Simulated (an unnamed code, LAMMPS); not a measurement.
# Ionic liquid EMIM+ Br- at 450 K (160 atoms): cheaper and dearer calculations compared, part 2 of 4

Aim: see how far forces, energy, pressure and gap of ionic liquid EMIM+ Br- at 450 K (160 atoms) move when the settings change, and what each change costs. A setting counts as converged where the r.m.s. difference of forces stays under 1 % of the r.m.s. force.

unnamed code; Kohn-Sham DFT, PBE+D3(BJ), PAW (set soft_2), plane waves.

The cell: 48 C, 16 N, 88 H and 8 Br. The network of contacts between molecules at the start is that of the classical potential that made the cell. The density was typed from a rule of thumb and may lie off the real one at this temperature. Only the Γ point is sampled in the main run, in a cell whose shortest periodic width is 12 Å.

So far. Step 4 (Support functions low): Forces differ from the reference by 5.4 meV/Å r.m.s., 0.51 % of their size, within a tolerance of 1 %; the energy by -3.3 meV/atom and the pressure by -0.022 GPa. It took 40 s and 11 cycles; the reference's time can't be set against it, since the two runs asked for unlike analyses.

## (5) Support functions high

With localised support functions most steps grow linearly with size, though the diagonalisation grows faster unless the density matrix is cut; this run measures error and cost at this size.

This step: Kohn-Sham DFT, PBE+D3(BJ), PAW (set soft_2), localised support functions (high) (unnamed code).

The input, input.yaml:

```yaml
crystal:
  lattice:
    - [12.17923, 0.0, 0.0]
    - [0.0, 12.17923, 0.0]
    - [0.0, 0.0, 12.17923]
  atoms:
    [... the 160 atom lines of step 3 ...]
kpoints:
  mp_grid: { grid: [1, 1, 1] }
hamiltonian:
  xc: pbe
  dispersion: d3bj
scf:
  occupations: { method: gaussian, width: 0.025 }
  eigensolver: { kind: { support_functions: { accuracy: high } } }
  max_iter: 150
output:
  forces: true
  stress: true
  populations: true
  dos:
    method: { smearing: { sigma: 0.15 } }
    de: 0.1
    projected: { site_lists: { Br: [Br], C: [C], H: [H], "N": ["N"] } }
  eigenvalues: true
```

Started as:

```
> dft run input.yaml --threads 8 --pin off --max-ram 15872MiB --backend cpu --events-out ev --progress --plain --runs-dir out
```

Numbers of over 12 decimals in the logs are rounded to 6 here.

The log of the run:

```text
[...]
Crystal: 160 atoms, lattice volume = 1806.590 Å³
Basis set: ecut = 420 eV, 35513 PW (Γ), exchange–correlation on 180×180×180 points (8 copies of the dense FFT grid, shifted against one another)
Bands: 250, of which v1, the nominal top of the filled ones, is band 208 counted from 1 (207 counted from 0)
Symmetry: 1 space group operations
k-points: 1
[...]
SCF iter   1: F=—  HF=-41905.187727 eV  |F-HF|=—  |Δ(HF+E_count)|=         —  Δρ=1.02e-1  dr2=2.04e2  ethr=1.00e-1
[...]
SCF iter  16: F=—  HF=-41872.585265 eV  |F-HF|=—  |Δ(HF+E_count)|=   4.74e-4  Δρ=1.06e-6  dr2=2.58e-8  ethr=1.47e-11  κ⁻¹=2.1e-5(r=7)
SCF iter  17: F=-41872.585551 eV  HF=-41872.585551 eV  |F-HF|=2.36e-9  |Δ(HF+E_count)|=   2.85e-4  Δρ=4.90e-7  dr2=7.14e-9  ethr=6.19e-12
SCF 1 converged in 17 iterations: F = -41872.588040 eV  dr2 = 7.14e-9
[...]
SCF converged after 17 iterations
[...]
Free energy (F): -41872.588040 eV
[...]
Internal energy: -41872.588040 eV  (E = F + TS)
E sigma→0 (E₀):  -41872.588040 eV
Fermi energy:    1.976764 eV
[...]
Σ components = -41872.588040   (vs F -41872.588040, Δ=0.00e0)
--- Forces (eV/Å), atoms counted from 1 ---
  atom   1  C     -0.71077291     0.48432845     0.60597268
  atom   2  C     -1.76149133     2.88468917     1.36563235
  atom   3  N     -1.72756094     2.21220595    -1.09750073
  atom   4  C     -1.75717637    -0.61245717     1.30762759
[...]
atom 160  Br     0.16399355     0.00866609     0.00093871
  max |Σ_I F_I| component: 5.62e-4 eV/Å
--- Stress (GPa, compression-positive) ---
        2.531484      -0.077495       1.126914
       -0.077497       2.874723      -0.253178
        1.126915      -0.253178       2.683965
  P = ⅓ Tr σ = 2.6967 GPa (26.967 kbar)
--- Band table (eV) ---
[...]
--- Löwdin populations: 160 sites ---
  site symbol       q [e]
     0      C      4.4472
     1      C      4.1504
     2      N      4.9531
[...]
159     Br      7.7585
  spilling = 0.013376 (of n_electrons = 416.000000)
[...]
```

The job ended after 100 s (8 threads of Intel Xeon Platinum 8488C (Sapphire Rapids), shared host; peak memory 5 GiB).

Keys that differ from the reference: support_functions.accuracy = "high" and scf.max_iter = 150.

Forces differ from the reference by 5.0 meV/Å r.m.s., 0.48 % of their size, within a tolerance of 1 %; the energy by -3.3 meV/atom and the pressure by -0.03 GPa. It took 100 s and 17 cycles; the reference's time can't be set against it, since the two runs asked for unlike analyses.

## (6) K-mesh 2×2×2

A denser mesh tests the sampling of the Brillouin zone.

This step: Kohn-Sham DFT, PBE+D3(BJ), PAW (set soft_2), plane waves (unnamed code).

input.yaml, the sections that differ from step 5:

```yaml
kpoints:
  mp_grid: { grid: [2, 2, 2] }
scf:
  occupations: { method: gaussian, width: 0.025 }
output:
  forces: true
  stress: true
  populations: intrinsic
  dos:
    method: { smearing: { sigma: 0.1 } }
    de: 0.1
    projected: { site_lists: { Br: [Br], C: [C], H: [H], "N": ["N"] } }
  eigenvalues: true
# crystal, hamiltonian: as in step 5
```

The log of the run:

```text
[...]
Crystal: 160 atoms, lattice volume = 1806.590 Å³
Basis set: ecut = 420 eV, 35513 PW (Γ), exchange–correlation on 180×180×180 points (8 copies of the dense FFT grid, shifted against one another)
Bands: 368, of which v1, the nominal top of the filled ones, is band 208 counted from 1 (207 counted from 0)
Symmetry: 1 space group operations
[...]
k-points: 8
[...]
SCF iter   1: F=—  HF=-41872.235642 eV  |F-HF|=—  |Δ(HF+E_count)|=         —  Δρ=6.16e-3  dr2=9.04e-1  ethr=1.77e-3  ⟨swp⟩=6.0  Hψ=13868  notcnv=0  defer=667
[...]
SCF iter   9: F=—  HF=-41872.046295 eV  |F-HF|=—  |Δ(HF+E_count)|=   1.02e-6  Δρ=2.85e-6  dr2=1.60e-7  ethr=3.47e-10  ⟨swp⟩=2.0  Hψ=3392  notcnv=0  defer=1216
SCF iter  10: F=-41872.046295 eV  HF=-41872.046295 eV  |F-HF|=9.52e-9  |Δ(HF+E_count)|=   1.22e-7  Δρ=1.16e-6  dr2=2.87e-8  ethr=2.40e-11  ⟨swp⟩=17.6  Hψ=20261  notcnv=0
SCF 1 converged in 10 iterations: F = -41872.046295 eV  dr2 = 2.87e-8
[...]
SCF converged after 10 iterations
Free energy (F): -41872.046295 eV
[...]
Internal energy: -41872.046295 eV  (E = F + TS)
E sigma→0 (E₀):  -41872.046295 eV
Fermi energy:    1.977477 eV
[...]
Σ components = -41872.046295   (vs F -41872.046295, Δ=0.00e0)
--- Forces (eV/Å), atoms counted from 1 ---
  atom   1  C     -0.71091429     0.48775786     0.61329915
  atom   2  C     -1.75263007     2.88528729     1.35597630
  atom   3  N     -1.73383277     2.21634867    -1.09663193
  atom   4  C     -1.74673634    -0.61228600     1.30403772
[...]
atom 160  Br     0.16360585     0.01096697     0.00218492
  max |Σ_I F_I| component: 8.80e-5 eV/Å
--- Stress (GPa, compression-positive) ---
        2.559587      -0.079169       1.127389
       -0.079170       2.904136      -0.254117
        1.127389      -0.254117       2.714768
  P = ⅓ Tr σ = 2.7262 GPa (27.262 kbar)
--- Band table (eV; the first three rows and the last of 8) ---
[...]
--- intrinsic populations: 160 sites ---
  site symbol       q [e]
     0      C      4.5161
     1      C      4.2105
     2      N      5.0051
[...]
159     Br      7.8109
  spilling = 0.000000 (of n_electrons = 416.000000)
```

Wall time 86 s (8 threads); peak memory 12 GiB; 9.4 min of CPU time.

The program notes that it cut back its work space to fit the memory limit.

Forces differ from the reference by 2.1 meV/Å r.m.s., 0.20 % of their size, well within a tolerance of 1 %; the energy by +0.068 meV/atom and the gap by -0.0088 eV. It took 86 s and 10 cycles; the reference's time can't be set against it, since the two runs asked for unlike analyses.

## (7) Own harder PAW set (870 eV)

The potentials are swapped, which tests an error that a higher cutoff doesn't remove. The valence count goes from 416 to 496 electrons, so the frozen core changes too. Besides, the cutoff goes from 420 to 870 eV.

This step: Kohn-Sham DFT, PBE+D3(BJ), PAW (dft set), plane waves (unnamed code).

input.yaml: that of step 6 with these lines changed.

```diff
@@ -8,3 +8,3 @@
 kpoints:
-  mp_grid: { grid: [2, 2, 2] }
+  mp_grid: { grid: [1, 1, 1] }
 hamiltonian:
@@ -12,2 +12,3 @@
   dispersion: d3bj
+  pseudopotentials: { kind: paw, source: dft }
 scf:
```

The log of the run:

```text
[...]
Crystal: 160 atoms, lattice volume = 1806.590 Å³
Basis set: ecut = 870 eV, 105399 PW (Γ), exchange–correlation on 240×240×240 points (8 copies of the dense FFT grid, shifted against one another)
Bands: 408, of which v1, the nominal top of the filled ones, is band 248 counted from 1 (247 counted from 0)
Symmetry: 1 space group operations
[...]
k-points: 1
[...]
SCF iter   1: F=—  HF=-68775.665714 eV  |F-HF|=—  |Δ(HF+E_count)|=         —  Δρ=1.07e-1  dr2=2.06e2  ethr=3.10e-3  ⟨swp⟩=6.0  Hψ=1997  notcnv=0  defer=54
[...]
SCF iter  11: F=—  HF=-68702.773832 eV  |F-HF|=—  |Δ(HF+E_count)|=   3.35e-6  Δρ=4.87e-6  dr2=4.88e-7  ethr=4.40e-10  ⟨swp⟩=2.0  Hψ=464  notcnv=0  defer=152
SCF iter  12: F=-68702.773833 eV  HF=-68702.773833 eV  |F-HF|=2.17e-8  |Δ(HF+E_count)|=   3.60e-7  Δρ=1.60e-6  dr2=5.36e-8  ethr=2.02e-11  ⟨swp⟩=17.0  Hψ=3392  notcnv=0
SCF 1 converged in 12 iterations: F = -68702.773833 eV  dr2 = 5.36e-8
[...]
SCF converged after 12 iterations
Free energy (F): -68702.773833 eV
[...]
Internal energy: -68702.773833 eV  (E = F + TS)
E sigma→0 (E₀):  -68702.773833 eV
Fermi energy:    2.295375 eV
[...]
Σ components = -68702.773833   (vs F -68702.773833, Δ=0.00e0)
--- Forces (eV/Å), atoms counted from 1 ---
  atom   1  C     -0.70894121     0.48348660     0.61027041
  atom   2  C     -1.76105127     2.88297022     1.36110831
  atom   3  N     -1.74260011     2.21652134    -1.10500947
  atom   4  C     -1.76224726    -0.62397993     1.32609993
[...]
atom 160  Br     0.16399552     0.00874286     0.00101556
  max |Σ_I F_I| component: 1.09e-4 eV/Å
--- Stress (GPa, compression-positive) ---
        2.564211      -0.080452       1.126523
       -0.080452       2.906451      -0.251757
        1.126523      -0.251757       2.719330
  P = ⅓ Tr σ = 2.7300 GPa (27.300 kbar)
--- Band table (eV) ---
[...]
--- intrinsic populations: 160 sites ---
  site symbol       q [e]
     0      C      4.4983
     1      C      4.1846
     2      N      5.0633
[...]
159     Br     17.8169
  spilling = -0.000000 (of n_electrons = 496.000000)
```

The job ended after 30 s (8 threads; peak memory 6.3 GiB; 3.7 min of CPU time).

Keys that differ from the reference: hamiltonian.pseudopotentials.kind = "paw" and hamiltonian.pseudopotentials.source = "dft".

Forces differ from the reference by 9.3 meV/Å r.m.s., 0.88 % of their size. It took 30 s and 12 cycles; the reference's time can't be set against it, since the two runs asked for unlike analyses.

## (8) Charge -1 (spin polarised)

One electron is added with the atoms held, which probes the frontier levels; spin is allowed. Besides, the occupations change to fermi-dirac smearing of 0.025 eV.

This step: Kohn-Sham DFT, PBE+D3(BJ), PAW (set soft_2), plane waves (unnamed code).

input.yaml, the sections that differ from step 7:

```yaml
total_charge: -1
hamiltonian:
  xc: pbe
  dispersion: d3bj
scf:
  occupations: { method: fermi_dirac, width: 0.025 }
  lower_state_search: "off"
output:
  forces: true
  stress: true
  populations: true
  dos:
    method: { smearing: { sigma: 0.15 } }
    de: 0.1
    projected: { site_lists: { Br: [Br], C: [C], H: [H], "N": ["N"] } }
  eigenvalues: true
  write_density: true
  write_potential: true
  volumetric_format: npy
magnetization:
  spin_polarized: true
# crystal, kpoints: as in step 7
```

The log of the run:

```text
[...]
Crystal: 160 atoms, lattice volume = 1806.590 Å³
Basis set: ecut = 420 eV, 35513 PW (Γ), exchange–correlation on 180×180×180 points (8 copies of the dense FFT grid, shifted against one another)
Bands: 369, of which v1, the nominal top of the filled ones, is band 209 counted from 1 (208 counted from 0)
Symmetry: 1 space group operations
[...]
k-points: 1
[...]
SCF iter   1: F=—  HF=-41937.026631 eV  |F-HF|=—  |Δ(HF+E_count)|=         —  Δρ=5.28e-2 (↑5.28e-2 ↓5.28e-2)  dr2=2.02e2  dr2_m=0.00e0  M=0.000 μB ∫|m|=0.000 μB  β_m=0.30  ethr=3.10e-3  ⟨swp⟩=6.0  Hψ=1724  notcnv=0  defer=50
[...]
spin=Collinear: Resta preconditioning applied to the charge; magnetization (m = ρ↑ − ρ↓) channel mixes plain (no charge-response kernel on spin).
SCF iter   2: F=—  HF=-41893.760360 eV  |F-HF|=—  |Δ(HF+E_count)|=    4.33e1  Δρ=3.41e-2 (↑3.41e-2 ↓3.41e-2)  dr2=7.60e1  dr2_m=0.00e0  M=0.000 μB ∫|m|=0.000 μB  β_m=0.51  ethr=3.10e-3  ⟨swp⟩=2.0  Hψ=634  notcnv=0  defer=144
SCF iter   3: F=—  HF=-41872.866553 eV  |F-HF|=—  |Δ(HF+E_count)|=    2.09e1  Δρ=1.17e-2 (↑1.17e-2 ↓1.17e-2)  dr2=1.69e1  dr2_m=0.00e0  M=0.000 μB ∫|m|=0.000 μB  β_m=0.48  ethr=3.10e-3  ⟨swp⟩=3.0  Hψ=658  notcnv=0  defer=146
[...]
SCF iter  33: F=-41868.725936 eV  HF=-41868.725936 eV  |F-HF|=4.15e-9  |Δ(HF+E_count)|=  5.68e-10  Δρ=3.18e-7 (↑3.18e-7 ↓1.42e-7)  dr2=5.34e-9  dr2_m=5.37e-10  M=0.973 μB ∫|m|=1.070 μB  β_m=0.34  ethr=1.08e-12  ⟨swp⟩=4.0  Hψ=2838  notcnv=0
SCF iter  34: F=-41868.725936 eV  HF=-41868.725936 eV  |F-HF|=5.97e-10  |Δ(HF+E_count)|=  5.82e-11  Δρ=1.57e-7 (↑1.57e-7 ↓9.55e-8)  dr2=9.58e-10  dr2_m=1.85e-10  M=0.973 μB ∫|m|=1.070 μB  ethr=1.08e-12  ⟨swp⟩=5.0  Hψ=2712  notcnv=0
SCF 1 converged in 34 iterations: F = -41868.725936 eV  dr2 = 9.58e-10
[...]
SCF converged after 34 iterations
Magnetization: 0.9729 μB (208.9865 up, 208.0135 down)
Absolute magnetization: 1.0708 μB (∫|ρ↑−ρ↓|, with the PAW one-centre terms)
[...]
Per-site moments (μB) at R_I (Å): [(0.000405559, 0.437522), (0.000236494, 0.447344), (0.012864, 0.552402), (-0.000225417, 0.458876), (0.000609236, 0.447281), [...]
Free energy (F): -41868.725936 eV
[...]
Internal energy: -41868.680189 eV  (E = F + TS)
E sigma→0 (E₀):  -41868.703063 eV
Entropy (-TS):   -0.045747 eV (-0.286 meV/atom)
Fermi energy:    3.434723 eV
[...]
Σ components = -41868.725936   (vs F -41868.725936, Δ=0.00e0)
--- Forces (eV/Å), atoms counted from 1 ---
  atom   1  C     -0.72780606     0.51954565     0.60308524
  atom   2  C     -1.57999568     2.80742180     1.44194242
  atom   3  N     -2.13815788     1.78612169    -1.17674333
  atom   4  C     -1.72924281    -0.56395160     1.37517553
[...]
atom 160  Br     0.15998200     0.04561955    -0.00472943
  max |Σ_I F_I| component: 9.98e-6 eV/Å
--- Stress (GPa, compression-positive) ---
        2.694830      -0.120903       1.135606
       -0.120904       3.012695      -0.250400
        1.135606      -0.250400       2.861089
  P = ⅓ Tr σ = 2.8562 GPa (28.562 kbar)
--- Band table (eV) ---
[...]
--- Löwdin populations: 160 sites ---
  site symbol       q [e]    m [muB]
     0      C      4.4505     0.0021
     1      C      4.1514     0.0008
     2      N      4.9686     0.0219
[...]
159     Br      7.7660     0.0020
  spilling = 0.013360 (of n_electrons = 417.000000)
```

Wall time 32 s (8 threads); peak memory 3.9 GiB.

The program notes that spin was on with no starting moments.

Keys that differ from the reference: magnetization.spin_polarized = true, scf.lower_state_search = "off", scf.occupations.method = "fermi_dirac" and total_charge = -1.

Forces differ from the reference by 122 meV/Å r.m.s., 12 % of their size. It took 3.2 times the reference's time (shared host, so rough). The charged cell sits on a uniform background, and 4 levels, counted over both spins, are partly filled, with a moment of 0.97 μB; smearing, self-interaction or a start without moments can each leave the charge so.

Read from the output:

```yaml
free_energy: -41868.7259 eV
free_energy_per_atom: -261.6795 eV/atom
scf_cycles: 34
pressure: 2.856 GPa
r_m_s_force_component: 1.059 eV/Å
longest_force: 4.628 eV/Å
fermi_energy: 3.435 eV
levels_partly_filled_by_over_2_per_cent: 4
total_moment: 0.9729 μB
absolute_moment: 1.071 μB
spilling_of_the_projection: 0.01336
```

Length of the force by element:

| element | coordination | atoms | mean length of the force (eV/Å) | spread | least | most |
| --- | --- | --- | --- | --- | --- | --- |
| Br | all | 8 | 0.156 | 0.0415 | 0.0814 | 0.219 |
| C | all | 48 | 2.09 | 0.808 | 0.503 | 4.42 |
| H | all | 88 | 1.19 | 0.684 | 0.196 | 3.33 |
| N | all | 16 | 2.65 | 1.04 | 1.03 | 4.63 |

Löwdin charges by element (they lack the spilled electrons, 0.035 e an atom on average):

| element | coordination | atoms | mean charge (e) | spread | least | most |
| --- | --- | --- | --- | --- | --- | --- |
| Br | all | 8 | -0.792 | 0.0161 | -0.817 | -0.766 |
| C | all | 48 | -0.179 | 0.172 | -0.496 | 0.0914 |
| H | all | 88 | 0.213 | 0.0208 | 0.165 | 0.262 |
| N | all | 16 | 0.0456 | 0.0141 | 0.0259 | 0.073 |

States in the cell by windows of 1 eV, zero at the Fermi level; the larger projections on atomic orbitals stand beside the total:

| from (eV) | to (eV) | total up | total down | C p | H s | Br p | N p | C s |
| --- | --- | --- | --- | --- | --- | --- | --- | --- |
| -14 | -13 | 10.4 | 10.3 | 7.7 | 4.0 | 0.0 | 3.1 | 4.6 |
| -13 | -12 | 5.1 | 5.2 | 4.6 | 2.5 | 0.0 | 1.2 | 1.5 |
| -12 | -11 | 6.7 | 6.3 | 6.1 | 2.4 | 0.0 | 2.9 | 1.1 |
| -11 | -10 | 17.9 | 17.9 | 18.0 | 6.6 | 0.0 | 9.0 | 1.3 |
| -10 | -9 | 26.4 | 26.7 | 29.5 | 12.6 | 0.1 | 8.7 | 1.1 |
| -9 | -8 | 17.1 | 17.1 | 20.8 | 8.3 | 0.0 | 4.3 | 0.3 |
| -8 | -7 | 16.5 | 16.6 | 19.9 | 10.5 | 0.1 | 2.0 | 0.1 |
| -7 | -6 | 7.2 | 7.2 | 8.0 | 5.4 | 0.0 | 0.8 | 0.1 |
| -6 | -5 | 10.1 | 9.6 | 8.6 | 2.1 | 0.2 | 8.6 | 0.1 |
| -5 | -4 | 5.7 | 6.3 | 10.4 | 0.3 | 0.3 | 0.9 | 0.1 |
| -4 | -3 | 18.6 | 18.6 | 0.7 | 0.3 | 35.4 | 0.2 | 0.2 |
| -3 | -2 | 5.4 | 5.4 | 0.2 | 0.1 | 10.4 | 0.0 | 0.0 |
| -2 | -1 | 0.0 | 0.0 | 0.0 | 0.0 | 0.0 | 0.0 | 0.0 |
| -1 | 0 | 2.5 | 0.6 | 1.7 | 0.2 | 0.0 | 1.0 | 0.1 |
| 0 | 1 | 10.9 | 12.5 | 14.1 | 1.6 | 0.2 | 5.3 | 0.5 |
| 1 | 2 | 8.8 | 8.9 | 6.2 | 4.4 | 0.1 | 1.0 | 1.7 |
| 2 | 3 | 18.4 | 18.4 | 6.5 | 11.0 | 0.3 | 0.9 | 4.0 |
| 3 | 4 | 20.9 | 20.9 | 8.5 | 10.4 | 0.3 | 1.2 | 3.2 |
| 4 | 5 | 25.9 | 25.8 | 9.8 | 11.6 | 0.2 | 1.7 | 3.6 |

Between -26 and -14 eV lie 122 more states.

The levels nearest the highest filled one (over half full), pooled over k-points and spins:

| level less the highest filled one (eV) | occupation |
| --- | --- |
| -2.86 | 1 |
| -2.85 | 1 |
| -2.85 | 1 |
| -2.83 | 1 |
| -2.83 | 1 |
| 0 | 0.607 |
| 0.0393 | 0.243 |
| 0.0692 | 0.088 |
| 0.0918 | 0.038 |
| 0.126 | 0.01 |
| 0.128 | 0.009 |
| 0.153 | 0.003 |

Spin density in the bc plane at fractional x = 0.307, with atoms of N and C and H and Br within 0.2 Å of it.

Ten even steps from '0' (-0.001 e/Å³) to '9' (0.051 e/Å³), each cell a mean:
```
0000000000000000000000000000000000
0000000000000000000000000000000000
0000000000000000000000000000000000
0000000000000000000000000000000000
0000000000000000000000000000000000
0000000000000000000000000000000000
0000000000000000000000000000000000
0000000000000000000000000000000000
0000000000000000000000000000000000
0000000000000000000000000000000000
0000000000000000000000000000000000
0000000000000000000000000000000000
0000000000000000000000000000000000
0000000000000000000000000000000000
0000000000000000000000000000000000
0000000000000000000000000000000000
0000000100000000000000000021000000
0001000000000000000000003496000000
0000000000000000000000016722000000
0000000000000000000000000000000000
0000000000000000000000000000000000
0000000000000000000000000000000000
0000000000000000000000000000000000
0000000000000000000000000000000000
```
Columns run along b (12.2 Å), rows up along c (12.2 Å). Atoms in or near the plane, at fractional coordinates: N at (0.76, 0.24), N at (0.13, 0.26), C at (0.01, 0.73), C at (0.49, 0.07), H at (0.55, 0.14), Br at (0.28, 0.86).

Electrostatic potential energy in the bc plane at fractional x = 0.307, with atoms of N and C and H and Br within 0.2 Å of it. With pseudopotentials it is smooth inside the atoms' cores, unlike the true potential.

Ten even steps from '0' (-44 eV) to '9' (7 eV), each cell a mean:
```
9999999999999999999999999999999999
9999999975579999999999999999999999
9999999710017999999999999999999999
9878999600017999999999999999999999
7547999863369999999999999999999998
1268999999999999999999999999999973
0069999999999999999999999999999871
5689999999999999999999999999999987
9889999999999999999999999999999999
9999998888999989999999999999999999
9999998623788899999999999999999999
9999997300588899999999999999999999
9999987544788899999999999999999999
9999972158999889999999878999999999
9999862268999999999999736899999999
9998730379999999999999733689999999
9986223589999889999999864568999999
9971005899998889999999983004899999
9874237999999999999999984004899999
8731489999999999987899998767899999
7421489999999998761389999999999999
8677889999999985114799999999999999
9999999999999984004899999999999999
9999999999999998668999999999999999
```
Columns run along b (12.2 Å; values clipped at the 3rd and 97th percentile), rows up along c (12.2 Å). Atoms in or near the plane, at fractional coordinates: N at (0.76, 0.24), N at (0.13, 0.26), C at (0.01, 0.73), C at (0.49, 0.07), H at (0.55, 0.14), Br at (0.28, 0.86).

(Part 2 of 4 ends here.)

[Logs are printed without paths, hosts, clocks, repeated set-up lines and the standing remarks that a program may print on its own settings, such as how far it seeks lower states.]

[Hosts, paths, dates, database ids (printed as entryN), source tags and the programs' standing remarks are cut or masked in the printed files.]
